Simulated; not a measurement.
# Cl on Nb(110): change of the work function, part 2 of 4

How does Cl on the hollow site change the work function of Nb(110) as the layer fills?

Plane-wave DFT, PBE, built-in PAW.

So far, work function, upper face (eV): step 2 (the clean slab) 4.49.

## Step 3: Adsorbate added, k-mesh 4×4×1, coverage 0.111 ML

System of this step: Cl/Nb(110). The cell holds 37 atoms: 36 Nb and 1 Cl. Its edges and angles: a = 8.574 Å, b = 8.574 Å, c = 27.180 Å, α = 90.0°, β = 90.0°, γ = 70.5°. Vacuum lies along c.

The clean slab as it ended is repeated in the plane and the adsorbate is set on one face; the cell's size fixes the coverage, and the k-mesh shrinks with it to keep the sampling density about even. Adsorbate and upper layers relax, since the dipole depends on the height.

Contents of input.yaml:

```yaml
crystal:
  lattice:
    - [7.0003571337, -4.95, 0.0]
    - [7.0003571337, 4.95, 0.0]
    - [0.0, 0.0, 27.1801741316]
  atoms:
    - { symbol: Nb, position: [0.0, 0.0, 0.3311237064] }
    - { symbol: Nb, position: [0.1666666667, 0.1666666667, 0.4169749731] }
    - { symbol: Nb, position: [0.0, 0.0, 0.5038996191] }
    - { symbol: Nb, position: [0.1666666667, 0.1666666667, 0.5867006663] }
    - { symbol: Nb, position: [0.0, 0.3333333333, 0.3311237064] }
    - { symbol: Nb, position: [0.1666666667, 0.5, 0.4169749731] }
    - { symbol: Nb, position: [0.0, 0.3333333333, 0.5038996191] }
    - { symbol: Nb, position: [0.1666666667, 0.5, 0.5867006663] }
    - { symbol: Nb, position: [0.0, 0.6666666667, 0.3311237064] }
    - { symbol: Nb, position: [0.1666666667, 0.8333333333, 0.4169749731] }
    - { symbol: Nb, position: [0.0, 0.6666666667, 0.5038996191] }
    - { symbol: Nb, position: [0.1666666667, 0.8333333333, 0.5867006663] }
    - { symbol: Nb, position: [0.3333333333, 0.0, 0.3311237064] }
    - { symbol: Nb, position: [0.5, 0.1666666667, 0.4169749731] }
    - { symbol: Nb, position: [0.3333333333, 0.0, 0.5038996191] }
    - { symbol: Nb, position: [0.5, 0.1666666667, 0.5867006663] }
    - { symbol: Nb, position: [0.3333333333, 0.3333333333, 0.3311237064] }
    - { symbol: Nb, position: [0.5, 0.5, 0.4169749731] }
    - { symbol: Nb, position: [0.3333333333, 0.3333333333, 0.5038996191] }
    - { symbol: Nb, position: [0.5, 0.5, 0.5867006663] }
    - { symbol: Nb, position: [0.3333333333, 0.6666666667, 0.3311237064] }
    - { symbol: Nb, position: [0.5, 0.8333333333, 0.4169749731] }
    - { symbol: Nb, position: [0.3333333333, 0.6666666667, 0.5038996191] }
    - { symbol: Nb, position: [0.5, 0.8333333333, 0.5867006663] }
    - { symbol: Nb, position: [0.6666666667, 0.0, 0.3311237064] }
    - { symbol: Nb, position: [0.8333333333, 0.1666666667, 0.4169749731] }
    - { symbol: Nb, position: [0.6666666667, 0.0, 0.5038996191] }
    - { symbol: Nb, position: [0.8333333333, 0.1666666667, 0.5867006663] }
    - { symbol: Nb, position: [0.6666666667, 0.3333333333, 0.3311237064] }
    - { symbol: Nb, position: [0.8333333333, 0.5, 0.4169749731] }
    - { symbol: Nb, position: [0.6666666667, 0.3333333333, 0.5038996191] }
    - { symbol: Nb, position: [0.8333333333, 0.5, 0.5867006663] }
    - { symbol: Nb, position: [0.6666666667, 0.6666666667, 0.3311237064] }
    - { symbol: Nb, position: [0.8333333333, 0.8333333333, 0.4169749731] }
    - { symbol: Nb, position: [0.6666666667, 0.6666666667, 0.5038996191] }
    - { symbol: Nb, position: [0.8333333333, 0.8333333333, 0.5867006663] }
    - { symbol: Cl, position: [0.28, 0.28, 0.6688762936] }
kpoints:
  mp_grid: { grid: [4, 4, 1] }
hamiltonian:
  xc: pbe
scf:
  occupations: { method: fermi_dirac, width: 0.1 }
  convergence: { dr2_threshold: 1.0e-08 }
efield:
  axis: 3
  dipole_correction: true
  ramp_position: 0.97
  ramp_width: 0.06
relax:
  f_tol: 0.02
  max_steps: 60
  constraints:
    - { sites: [0, 1, 4, 5, 8, 9, 12, 13, 16, 17, 20, 21, 24, 25, 28, 29, 32, 33] }
output:
  write_potential: true
  write_density: true
  volumetric_format: npy
```

Command:

```bash
$ dft run input.yaml --threads 4 --pin off --max-ram 16384MiB --backend cpu --events-out ev --progress --plain --runs-dir out
```

Numbers of over 12 decimals in the logs are rounded to 6 here.

Output:

```text
[...]
Crystal: 37 atoms, lattice volume = 1883.682 Å³
Basis set: ecut = 420 eV, 36861 PW (Γ), exchange–correlation on 120×120×384 points (8 copies of the dense FFT grid, shifted against one another)
Bands: 285, of which v1, the nominal top of the filled ones, is band 238 counted from 1 (237 counted from 0)
Symmetry: 2 space group operations
[...]
k-points: 7 of 16 (time reversal used)
[...]
SCF iter   1: F=—  HF=-164948.225366 eV  |F-HF|=—  |Δ(HF+E_count)|=         —  Δρ=9.76e-3  dr2=3.33e1  ethr=1.77e-3  p=-0.029 e·Å  D=-2.81e-3 V/Å  ΔV_dip=0.08 eV  dr2_dipole=1.31e0  V_vac-E_F(+/−)=4.89/4.82 eV  ⟨swp⟩=11.6  Hψ=9936  notcnv=0
[...]
SCF iter   9: F=-164947.218256 eV  HF=-164947.218256 eV  |F-HF|=2.29e-8  |Δ(HF+E_count)|=   1.44e-7  Δρ=5.57e-7  dr2=8.89e-9  ethr=2.11e-12  p=-0.040 e·Å  D=-3.86e-3 V/Å  ΔV_dip=0.10 eV  dr2_dipole=3.45e-14  V_vac-E_F(+/−)=4.63/4.53 eV  ⟨swp⟩=11.6  Hψ=14800  notcnv=0
SCF 1 converged in 9 iterations: F = -164947.218256 eV  dr2 = 8.89e-9
[...]
relax step   1: F+E_penalty+E_count = -164947.21825595 eV  Δ(F+E_penalty+E_count) = +0.000e0 eV  max|allowed force component| = 1.418e0 eV/Å  Δτ_max = 0.0000 Å  (9 SCF iters, accepted)
[...]
SCF iter   9: F=-164947.531724 eV  HF=-164947.531724 eV  |F-HF|=2.65e-8  |Δ(HF+E_count)|=   1.53e-7  Δρ=4.94e-7  dr2=8.30e-9  ethr=2.11e-12  p=0.028 e·Å  D=2.65e-3 V/Å  ΔV_dip=-0.07 eV  dr2_dipole=1.95e-10  V_vac-E_F(+/−)=4.45/4.53 eV  ⟨swp⟩=9.1  Hψ=15148  notcnv=0
SCF 2 converged in 9 iterations: F = -164947.531724 eV  dr2 = 8.30e-9
relax step   2: F+E_penalty+E_count = -164947.53172410 eV  Δ(F+E_penalty+E_count) = -3.135e-1 eV  max|allowed force component| = 4.889e-1 eV/Å  Δτ_max = 0.1949 Å  (9 SCF iters, accepted)
SCF iter   1: F=—  HF=-164947.649177 eV  |F-HF|=—  |Δ(HF+E_count)|=         —  Δρ=2.60e-3  dr2=2.71e-1  ethr=1.63e-3  p=0.028 e·Å  D=2.65e-3 V/Å  ΔV_dip=-0.07 eV  dr2_dipole=1.55e-2  V_vac-E_F(+/−)=4.46/4.53 eV  ⟨swp⟩=4.7  Hψ=3699  notcnv=0
[...]
SCF iter   9: F=-164947.619545 eV  HF=-164947.619545 eV  |F-HF|=1.32e-8  |Δ(HF+E_count)|=   3.35e-8  Δρ=3.51e-7  dr2=3.98e-9  ethr=2.11e-12  p=0.054 e·Å  D=5.16e-3 V/Å  ΔV_dip=-0.14 eV  dr2_dipole=2.26e-11  V_vac-E_F(+/−)=4.39/4.53 eV  ⟨swp⟩=11.0  Hψ=14841  notcnv=0
SCF 3 converged in 9 iterations: F = -164947.619545 eV  dr2 = 3.98e-9
relax step   3: F+E_penalty+E_count = -164947.61954469 eV  Δ(F+E_penalty+E_count) = -8.782e-2 eV  max|allowed force component| = 2.502e-1 eV/Å  Δτ_max = 0.1943 Å  (9 SCF iters, accepted)
[...]
relax step   4: F+E_penalty+E_count = -164947.63280359 eV  Δ(F+E_penalty+E_count) = -1.326e-2 eV  max|allowed force component| = 9.298e-2 eV/Å  Δτ_max = 0.0538 Å  (8 SCF iters, accepted)
[...]
relax step   5: F+E_penalty+E_count = -164947.63482201 eV  Δ(F+E_penalty+E_count) = -2.018e-3 eV  max|allowed force component| = 1.046e-1 eV/Å  Δτ_max = 0.0282 Å  (8 SCF iters, accepted)
[...]
relax step   6: F+E_penalty+E_count = -164947.63781217 eV  Δ(F+E_penalty+E_count) = -2.990e-3 eV  max|allowed force component| = 2.497e-2 eV/Å  Δτ_max = 0.0334 Å  (7 SCF iters, accepted)
SCF iter   1: F=—  HF=-164947.637921 eV  |F-HF|=—  |Δ(HF+E_count)|=         —  Δρ=1.53e-4  dr2=1.49e-3  ethr=1.72e-6  p=0.050 e·Å  D=4.83e-3 V/Å  ΔV_dip=-0.13 eV  dr2_dipole=5.45e-6  V_vac-E_F(+/−)=4.40/4.53 eV  ⟨swp⟩=2.1  Hψ=3132  notcnv=0
[...]
SCF iter   7: F=-164947.638019 eV  HF=-164947.638019 eV  |F-HF|=3.96e-9  |Δ(HF+E_count)|=   1.60e-8  Δρ=1.35e-7  dr2=5.76e-10  ethr=2.11e-12  p=0.049 e·Å  D=4.75e-3 V/Å  ΔV_dip=-0.13 eV  dr2_dipole=3.96e-11  V_vac-E_F(+/−)=4.40/4.53 eV  ⟨swp⟩=9.7  Hψ=13146  notcnv=0
SCF 7 converged in 7 iterations: F = -164947.638019 eV  dr2 = 5.76e-10
relax step   7: F+E_penalty+E_count = -164947.63801857 eV  Δ(F+E_penalty+E_count) = -2.064e-4 eV  max|allowed force component| = 1.018e-2 eV/Å  Δτ_max = 0.0051 Å  (7 SCF iters, accepted)
NSCF: frozen V_eff on 7 k-points
the band table was solved once a step of the walk had ended and its energy, with any forces and stress, was formed, with the checks that follow a solve (7135 applications of the Hamiltonian). They found nothing against the state; the energy, forces and stress were not computed again (output.eigenvalues in the input reference)
[...]
SCF converged after 7 iterations
Free energy (F): -164947.638019 eV
[...]
Internal energy: -164946.098598 eV  (E = F + TS)
E sigma→0 (E₀):  -164946.868308 eV
Entropy (-TS):   -1.539421 eV (-41.606 meV/atom)
Fermi energy:    3.473174 eV
Dipole field:    D = 0.004748 V/Å  (p = 0.049428 e·Å, saw-weighted, corrected)
Work function:   Φ+ = 4.3982 eV   Φ− = 4.5273 eV
[...]
--- Forces (eV/Å), atoms counted from 1 ---
  atom   1  Nb     0.01583541    -0.00000000     0.29636010
  atom   2  Nb     0.04378482    -0.00000000    -0.25938524
  atom   3  Nb    -0.00022103    -0.00000000    -0.00024083
  atom   4  Nb     0.00230362    -0.00000000     0.00396893
  atom   5  Nb    -0.00150168     0.03199731     0.35635690
  atom   6  Nb     0.00319505    -0.06998878    -0.28560813
  atom   7  Nb    -0.00066004    -0.00107866    -0.00065894
  atom   8  Nb     0.00005398    -0.00604112     0.00528755
  atom   9  Nb     0.00238788    -0.00237008     0.30435374
  atom  10  Nb     0.01468146    -0.06990977    -0.35163000
  atom  11  Nb    -0.00032547    -0.00006698    -0.00062338
  atom  12  Nb    -0.00288409    -0.00086956    -0.00073228
  atom  13  Nb    -0.00150168    -0.03199731     0.35635690
  atom  14  Nb     0.00319505     0.06998878    -0.28560813
  atom  15  Nb    -0.00066004     0.00107866    -0.00065894
  atom  16  Nb     0.00005398     0.00604112     0.00528755
  atom  17  Nb     0.00466510    -0.00000000     0.36866056
  atom  18  Nb    -0.05633397     0.00000000    -0.30231345
  atom  19  Nb     0.00121625    -0.00000000    -0.00240902
  atom  20  Nb     0.00400331    -0.00000000     0.00175787
  atom  21  Nb    -0.00045483     0.01904365     0.34797946
  atom  22  Nb    -0.00452217     0.08572949    -0.35933757
  atom  23  Nb    -0.00011838    -0.00196066     0.00042095
  atom  24  Nb     0.00070137    -0.00102217    -0.00191823
  atom  25  Nb     0.00238788     0.00237008     0.30435374
  atom  26  Nb     0.01468146     0.06990977    -0.35163000
  atom  27  Nb    -0.00032547     0.00006698    -0.00062338
  atom  28  Nb    -0.00288409     0.00086956    -0.00073228
  atom  29  Nb    -0.00045483    -0.01904365     0.34797946
  atom  30  Nb    -0.00452217    -0.08572949    -0.35933757
  atom  31  Nb    -0.00011838     0.00196066     0.00042095
  atom  32  Nb     0.00070137     0.00102217    -0.00191823
  atom  33  Nb    -0.01038996     0.00000000     0.30636341
  atom  34  Nb    -0.02533364     0.00000000    -0.43103917
  atom  35  Nb     0.00055900    -0.00000000    -0.00023617
  atom  36  Nb    -0.00173841    -0.00000000     0.00092313
  atom  37  Cl     0.00054043     0.00000000    -0.01018002
  max |Σ_I F_I| component: 1.02e-5 eV/Å
--- Band table (eV; the first three rows and the last of 7) ---
  k-point 0: bands = [... 234 lower, 3.6395, 3.6560, 3.6661, 3.7128, 3.7704, 3.7915, 3.7962, 3.7985, ... 43 higher]
  k-point 1: bands = [... 234 lower, 3.4554, 3.4682, 3.4947, 3.5527, 3.5649, 3.6211, 3.6424, 3.7216, ... 43 higher]
  k-point 2: bands = [... 234 lower, 3.2866, 3.3073, 3.3264, 3.3927, 3.4674, 3.4945, 3.5940, 3.6277, ... 43 higher]
  k-point 6: bands = [... 234 lower, 3.2335, 3.3033, 3.3133, 3.3437, 3.3565, 3.4341, 3.4424, 3.4481, ... 43 higher]
--- Relaxed structure (7 steps of the walk, 7 accepted, 0 SCFs on fresh bases) ---
  F+E_penalty+E_count = -164947.63801857 eV   max|allowed force component| = 1.018e-2 eV/Å
  atoms:
    - { symbol: Nb, position: [0.0, 0.0, 0.3311237064] }
    - { symbol: Nb, position: [0.166667, 0.166667, 0.416975] }
    - { symbol: Nb, position: [-0.000577055, -0.000577055, 0.503216] }
    - { symbol: Nb, position: [0.159950, 0.159950, 0.588519] }
    - { symbol: Nb, position: [0.0, 0.333333, 0.3311237064] }
    - { symbol: Nb, position: [0.1666666667, 0.500000, 0.416975] }
    - { symbol: Nb, position: [-6.697741943573199e-5, 0.332276, 0.504345] }
    - { symbol: Nb, position: [0.161158, 0.506818, 0.588479] }
    - { symbol: Nb, position: [0.0, 0.666667, 0.3311237064] }
    - { symbol: Nb, position: [0.166667, 0.833333, 0.416975] }
    - { symbol: Nb, position: [-0.000466788, 0.668185, 0.502428] }
    - { symbol: Nb, position: [0.163329, 0.831229, 0.586869] }
    - { symbol: Nb, position: [0.333333, 0.0, 0.3311237064] }
    - { symbol: Nb, position: [0.500000, 0.1666666667, 0.416975] }
    - { symbol: Nb, position: [0.332276, -6.697741943573199e-5, 0.504345] }
    - { symbol: Nb, position: [0.506818, 0.161158, 0.588479] }
    - { symbol: Nb, position: [0.333333, 0.333333, 0.3311237064] }
    - { symbol: Nb, position: [0.5, 0.5, 0.416975] }
    - { symbol: Nb, position: [0.332903, 0.332903, 0.505703] }
    - { symbol: Nb, position: [0.506620, 0.506620, 0.586390] }
    - { symbol: Nb, position: [0.3333333333, 0.666667, 0.3311237064] }
    - { symbol: Nb, position: [0.5, 0.833333, 0.416975] }
    - { symbol: Nb, position: [0.333848, 0.666174, 0.504213] }
    - { symbol: Nb, position: [0.501692, 0.835381, 0.585836] }
    - { symbol: Nb, position: [0.666667, 0.0, 0.3311237064] }
    - { symbol: Nb, position: [0.833333, 0.166667, 0.416975] }
    - { symbol: Nb, position: [0.668185, -0.000466788, 0.502428] }
    - { symbol: Nb, position: [0.831229, 0.163329, 0.586869] }
    - { symbol: Nb, position: [0.666667, 0.3333333333, 0.3311237064] }
    - { symbol: Nb, position: [0.833333, 0.5, 0.416975] }
    - { symbol: Nb, position: [0.666174, 0.333848, 0.504213] }
    - { symbol: Nb, position: [0.835381, 0.501692, 0.585836] }
    - { symbol: Nb, position: [0.666667, 0.666667, 0.3311237064] }
    - { symbol: Nb, position: [0.8333333333, 0.8333333333, 0.416975] }
    - { symbol: Nb, position: [0.667451, 0.667451, 0.503169] }
    - { symbol: Nb, position: [0.834045, 0.834045, 0.586275] }
    - { symbol: Cl, position: [0.298042, 0.298042, 0.656220] }
```

Wall time 18 min (4 threads of Arm Neoverse V1, shared host); peak memory 9.6 GiB.

This run has no spin polarisation although its electron count is odd.

Relaxation path:

| step | energy less that of the first step (eV) | largest force component (eV/Å) |
| --- | --- | --- |
| 1 | 0.0000 | 1.4179 |
| 2 | -0.3135 | 0.4889 |
| 3 | -0.4013 | 0.2502 |
| 4 | -0.4145 | 0.0930 |
| 5 | -0.4166 | 0.1046 |
| 6 | -0.4196 | 0.0250 |
| 7 | -0.4198 | 0.0102 |

The run keeps the 2 symmetry operations that it works with, so distortions that break them were not tested.

The atoms that moved most (Å):

| atom | dx | dy | dz | length |
| --- | --- | --- | --- | --- |
| Cl37 | 0.253 | 0.000 | -0.344 | 0.427 |
| Nb4 | -0.094 | 0.000 | 0.049 | 0.106 |
| Nb20 | 0.093 | 0.000 | -0.008 | 0.093 |
| Nb16 | 0.009 | -0.061 | 0.048 | 0.078 |
| Nb8 | 0.009 | 0.061 | 0.048 | 0.078 |
| Nb19 | -0.006 | 0.000 | 0.049 | 0.049 |
| Nb11 | 0.007 | 0.010 | -0.040 | 0.042 |
| Nb27 | 0.007 | -0.010 | -0.040 | 0.042 |

The relaxed structure:

```xyz
37
Lattice="7.0004 -4.9500 0.0000 7.0004 4.9500 0.0000 0.0000 0.0000 27.1802" Properties=species:S:1:pos:R:3
Nb    0.0000    0.0000    9.0000
Nb    2.3335    0.0000   11.3335
Nb   -0.0081    0.0000   13.6775
Nb    2.2394    0.0000   15.9960
Nb    2.3335    1.6500    9.0000
Nb    4.6669    1.6500   11.3335
Nb    2.3256    1.6451   13.7082
Nb    4.6761    1.7110   15.9950
Nb    4.6669    3.3000    9.0000
Nb    7.0004    3.3000   11.3335
Nb    4.6743    3.3098   13.6561
Nb    6.9623    3.3061   15.9512
Nb    2.3335   -1.6500    9.0000
Nb    4.6669   -1.6500   11.3335
Nb    2.3256   -1.6451   13.7082
Nb    4.6761   -1.7110   15.9950
Nb    4.6669    0.0000    9.0000
Nb    7.0004    0.0000   11.3335
Nb    4.6609    0.0000   13.7451
Nb    7.0930    0.0000   15.9382
Nb    7.0004    1.6500    9.0000
Nb    9.3338    1.6500   11.3335
Nb    7.0005    1.6450   13.7046
Nb    9.3600    1.6518   15.9231
Nb    4.6669   -3.3000    9.0000
Nb    7.0004   -3.3000   11.3335
Nb    4.6743   -3.3098   13.6561
Nb    6.9623   -3.3061   15.9512
Nb    7.0004   -1.6500    9.0000
Nb    9.3338   -1.6500   11.3335
Nb    7.0005   -1.6450   13.7046
Nb    9.3600   -1.6518   15.9231
Nb    9.3338    0.0000    9.0000
Nb   11.6673    0.0000   11.3335
Nb    9.3448    0.0000   13.6762
Nb   11.6772    0.0000   15.9350
Cl    4.1728    0.0000   17.8362
```

Numbers from this step:

* energy at zero smearing: -164946.8683 eV
* work function, upper face: 4.398 eV
* work function, lower face: 4.527 eV
* dipole along the normal: 0.04943 e·Å
* step between the vacuum levels: -0.1291 eV

Running mean over 2.333 Å of the planar mean; the ramp of the sawtooth is left out. The electron's electrostatic potential energy less the Fermi level by z:

z (Å), electron's electrostatic potential energy less the Fermi level (eV) and a bar from the least value:
```
      3.5        4.5 ##############################
      4.0        4.5 ##############################
      4.5        4.5 ##############################
      5.0        4.5 ##############################
      5.5        4.5 ##############################
      6.0        4.3 ##############################
      6.5        4.0 #############################
      7.0        2.8 ###########################
      7.5       -0.5 #####################
      8.0       -5.9 ###########
      8.5       -9.9 ###
      9.0      -11.0 #
      9.5      -11.1 #
     10.0      -11.0 #
     10.5      -10.9 #
     11.0      -10.9 #
     11.5      -10.9 #
     12.0      -10.8 ##
     12.5      -10.7 ##
     13.0      -10.8 ##
     13.5      -10.9 #
     14.0      -11.1 #
     14.5      -11.5 
     15.0      -11.7 
     15.5      -11.4 
     16.0      -11.2 #
     16.5      -10.0 ###
     17.0       -6.2 ##########
     17.5       -1.1 ####################
     18.0        2.0 #########################
     18.5        3.1 ###########################
     19.0        3.8 #############################
     19.5        4.2 #############################
     20.0        4.4 ##############################
     20.5        4.4 ##############################
     21.0        4.4 ##############################
     21.5        4.4 ##############################
     22.0        4.4 ##############################
     22.5        4.4 ##############################
     23.0        4.4 ##############################
     23.5        4.4 ##############################
     24.0        4.4 ##############################
```

The relaxation took 7 steps and lowered the energy by 0.42 eV; the largest force on the free atoms ends at 0.010 eV/Å.

The covered face has 4.40 eV, -0.09 eV against the clean one; the bare back face has moved by -0.00 eV, a measure of how thin the slab is.

[end of part 2 of 4]

[Logs are printed without paths, hosts, clocks, repeated set-up lines and the standing remarks that a program may print on its own settings, such as how far it seeks lower states.]

[Hosts, paths, dates, database ids (printed as entryN), source tags and the programs' standing remarks are cut or masked in the printed files.]

[Maps of the electrostatic potential energy from the program leave out the sawtooth potential of an applied field or a dipole correction, so their vacuum need not be flat; planar profiles and work functions include it.]
